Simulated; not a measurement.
# SnSeS (1T monolayer (Janus)): band edges against the vacuum level, part 2 of 2

How far do hybrids and GW move each band edge of SnSeS (1T monolayer (Janus)) on an absolute scale?

Density functionals and G0W0, plane waves, PAW, Coulomb interaction cut off across the vacuum. Known limits of the many-body steps: not at the basis limit; coarse mesh for a sheet; no spin-orbit coupling.

So far. Step 4 (HSE06, 6×6×1 mesh): The gap stands +0.70 eV against PBE. Step 5 (PBE0, 6×6×1 mesh): The gap stands +1.37 eV against PBE.

### Step 6. G0W0@PBE, 134 bands, 6×6×1 mesh

G0W0 replaces the xc potential by the self-energy, built once from these orbitals. Only a window of levels is corrected, while the sums run over the empty bands that the input names. This step takes PAW set soft_1 files.

This step: G0W0 on PBE, plane waves, PAW; PAW set soft_1.

input.yaml

```yaml
crystal:
  lattice:
    - [3.7883324457, 0.0, 0.0]
    - [-1.8941662229, 3.280792136, 0.0]
    - [0.0, 0.0, 29.3]
  atoms:
    - { symbol: Sn, position: [0.0, 0.0, 0.5026720531] }
    - { symbol: S, position: [0.3333333333, 0.6666666667, 0.5523797942] }
    - { symbol: Se, position: [0.6666666667, 0.3333333333, 0.4476202058] }
  periodic: [true, true, false]
kpoints:
  mp_grid: { grid: [6, 6, 1] }
hamiltonian:
  xc: pbe
  pseudopotentials: { kind: paw, paw: { folder: soft_1 } }
scf:
  occupations: { method: fixed }
gw:
  n_empty_bands: 116
  ecut_chi: 27.0
  qp_bands: [v2, c2]
  qp_kpoints: band_edges
  screening: { model: contour_deformation }
```

The run is started by

```
dft run input.yaml --threads 8 --pin off --max-ram 17510MiB --backend cpu --events-out ev --progress --plain --runs-dir out
```

Numbers of over 12 decimals in the logs are rounded to 6 here.

What it wrote:

```text
[...]
Crystal: 3 atoms, lattice volume = 364.162 Å³
Basis set: ecut = 420 eV, 7093 PW (Γ)
Bands: 22, of which v1, the nominal top of the filled ones, is band 18 counted from 1 (17 counted from 0)
Symmetry: 6 space group operations
[...]
k-points: 7 of 36 (time reversal used)
[...]
3    19     -5.2798   -10.6292    -2.3360   -13.9557  0.7547    -4.2519    -4.2893  root ?
[...]
6    17     -7.1600   -17.2951     2.6432   -14.4307  0.6964    -7.3823    -7.3812  root
     6    18     -7.0216   -17.1464     2.4015   -14.5230  0.7118    -7.2458    -7.2436  root
     6    19     -4.2243   -11.1705    -2.6774   -14.9754  0.7385    -3.0295    -3.0966  root
     6    20     -0.7617    -7.8342    -3.6027   -12.4254  0.7562     0.2921     0.2267  root
[key lines of the parts left out:]
SCF converged after 9 iterations
Free energy (F): -12396.470069 eV
Fermi energy:    -6.252340 eV
```

Run time: 22 s. Hardware: 8 threads of Arm Neoverse V1, shared host; peak memory 1.8 GiB.

This step gave:

```
bands summed                                 : 134
plane waves in the screening matrix          : 127
G0W0 gap on the mesh                         : 2.024 eV
k of the valence top                         : 0, 0, 0
k of the conduction bottom                   : 0, -0.5, 0
starting gap on the mesh                     : 0.9725 eV
least direct G0W0 gap on the computed points : 2.476 eV
```

The gap on the mesh goes from 0.97 eV to 2.02 eV, a correction of +1.05 eV. The program marks an edge row as in doubt. Between the two edge states, bare exchange in place of the xc potential would open the gap by 5.40 eV, and correlation takes back 4.35 eV.

### Step 7. G0W0@PBE, 346 bands, 6×6×1 mesh

Another rung: the empty bands reach about as high as the screening cutoff, so the two stay in balance.

Edit input.yaml of step 6 so:

```diff
@@ -18,4 +18,4 @@
 gw:
-  n_empty_bands: 116
-  ecut_chi: 27.0
+  n_empty_bands: 328
+  ecut_chi: 54.0
   qp_bands: [v2, c2]
```

What it wrote:

```text
[...]
Crystal: 3 atoms, lattice volume = 364.162 Å³
Basis set: ecut = 420 eV, 7093 PW (Γ)
Bands: 22, of which v1, the nominal top of the filled ones, is band 18 counted from 1 (17 counted from 0)
Symmetry: 6 space group operations
[...]
k-points: 7 of 36 (time reversal used)
[...]
1    20     -2.2161    -7.8041    -3.5927   -12.0491  0.7663    -1.5532    -1.5637  root
[...]
6    17     -7.1600   -17.2951     2.4127   -14.4307  0.6894    -7.6210    -7.6117  root
     6    18     -7.0216   -17.1464     2.1590   -14.5230  0.7052    -7.4968    -7.4861  root
     6    19     -4.2243   -11.1705    -2.9897   -14.9754  0.7313    -3.3808    -3.4090  root
     6    20     -0.7617    -7.8342    -3.8882   -12.4254  0.7494    -0.0301    -0.0588  root
[key lines of the parts left out:]
SCF converged after 9 iterations
Free energy (F): -12396.470069 eV
Fermi energy:    -6.252340 eV
```

It took 1.7 min on 8 threads; peak memory 5 GiB.

Numbers from this step:

* bands summed: 346
* plane waves in the screening matrix: 323
* G0W0 gap on the mesh: 2.035 eV
* k of the valence top: 0, 0, 0
* k of the conduction bottom: 0, -0.5, 0
* starting gap on the mesh: 0.9725 eV
* least direct G0W0 gap on the computed points: 2.450 eV

Against the run with 6×6×1 mesh, 116 empty bands, screening to 27 eV, PAW set soft_1 files, the gap moves by +0.011 eV.

### Step 8. G0W0@PBE, 724 bands, 6×6×1 mesh

Edit input.yaml of step 7 so:

```diff
@@ -17,5 +17,6 @@
   occupations: { method: fixed }
+  convergence: { dr2_threshold: 1.0e-10 }
 gw:
-  n_empty_bands: 328
-  ecut_chi: 54.0
+  n_empty_bands: 706
+  ecut_chi: 90.0
   qp_bands: [v2, c2]
```

What it wrote:

```text
[...]
Crystal: 3 atoms, lattice volume = 364.162 Å³
Basis set: ecut = 420 eV, 7093 PW (Γ)
Bands: 22, of which v1, the nominal top of the filled ones, is band 18 counted from 1 (17 counted from 0)
Symmetry: 6 space group operations
[...]
k-points: 7 of 36 (time reversal used)
[...]
1    20     -2.2159    -7.8040    -3.7642   -12.0489  0.7653    -1.7314    -1.7352  root
[...]
6    17     -7.1599   -17.2952     2.2125   -14.4306  0.6855    -7.8324    -7.8119  root
     6    18     -7.0215   -17.1464     1.9543   -14.5229  0.7016    -7.7172    -7.6906  root
     6    19     -4.2242   -11.1704    -3.2200   -14.9754  0.7279    -3.6267    -3.6392  root
     6    20     -0.7616    -7.8341    -4.0655   -12.4252  0.7449    -0.2213    -0.2359  root
[key lines of the parts left out:]
SCF converged after 12 iterations
Free energy (F): -12396.470070 eV
Fermi energy:    -6.252219 eV
```

Run time: 9.2 min. Hardware: 8 threads; peak memory 14 GiB.

This step gave:

| Property | Result |
| --- | --- |
| bands summed | 724 |
| plane waves in the screening matrix | 651 |
| G0W0 gap on the mesh | 2.074 eV |
| k of the valence top | 0, 0, 0 |
| k of the conduction bottom | 0, -0.5, 0 |
| starting gap on the mesh | 0.9725 eV |
| least direct G0W0 gap on the computed points | 2.466 eV |

Against the run with 6×6×1 mesh, 328 empty bands, screening to 54 eV, PAW set soft_1 files, the gap moves by +0.04 eV.

### Step 9. Edges on one scale

Energies in eV below the vacuum level of the top face. Times are wall times on 8 threads of Arm Neoverse V1, shared host, good to a factor of about two.

```csv
level,mesh,ionisation potential,electron affinity,difference,time
PBE,6×6×1,6.42,5.45,0.97,3 s
r2SCAN,9×9×1,6.73,5.46,1.27,6.2 s
HSE06,6×6×1,6.98,5.31,1.67,44 s
PBE0,6×6×1,7.33,4.98,2.35,44 s
"G0W0@PBE, 134 bands",6×6×1,6.48,4.46,2.02,22 s
"G0W0@PBE, 346 bands",6×6×1,6.79,4.75,2.03,1.7 min
"G0W0@PBE, 724 bands",6×6×1,7.03,4.96,2.07,9.2 min
```

### Step 10. Results

| Property | Result |
| --- | --- |
| PBE | IP 6.42 eV, EA 5.45 eV |
| r2SCAN | IP 6.73 eV, EA 5.46 eV |
| HSE06 | IP 6.98 eV, EA 5.31 eV |
| PBE0 | IP 7.33 eV, EA 4.98 eV |
| G0W0@PBE, 724 bands (short of the band limit) | IP 7.03 eV, EA 4.96 eV |
| estimated G0W0 limit | IP 7.26 eV, EA 5.15 eV |
| known limits | not at the basis limit; coarse mesh for a sheet; no spin-orbit coupling |

In words: From 134 to 724 bands the ionisation potential grows by +0.55 eV while the gap changes by +0.05 eV. A line in one over the bands estimates limits of 7.26 eV and 5.15 eV; the pair below gives 6.98 eV for the first, so the estimate is still climbing and is likely low. Against PBE, G0W0 at that limit moves the valence edge by −0.84 eV and the conduction edge by +0.30 eV. The sheet has a dipole: the vacuum levels of its two faces differ (by 0.34 eV in one of the runs), so the bottom face's values shift. Absolute G0W0 levels, the valence edge above all, usually converge more slowly with bands than the gap, and all values hold for this one mesh. The mesh in the plane is coarse for a sheet; gap and any exciton binding can still move on denser ones. The many-body steps are scalar-relativistic: spin-orbit coupling is not in them. The program marks a band-edge row as in doubt, so the gap is less sure than its digits.

[Paths, hosts, dates, memory and timing lines, banners, echoed tables and standing remarks are left out of the program output.]

[Logs are printed without paths, hosts, clocks, repeated set-up lines and the standing remarks that a program may print on its own settings, such as how far it seeks lower states.]

[Runs of the session that timed out or met a known fault of the program may be left out.]

[Cells called generated may have been cut or substituted from an entry of the Crystallography Open Database or the Materials Project.]

[Hosts, paths, dates, database ids (printed as entryN), source tags and the programs' standing remarks are cut or masked in the printed files.]
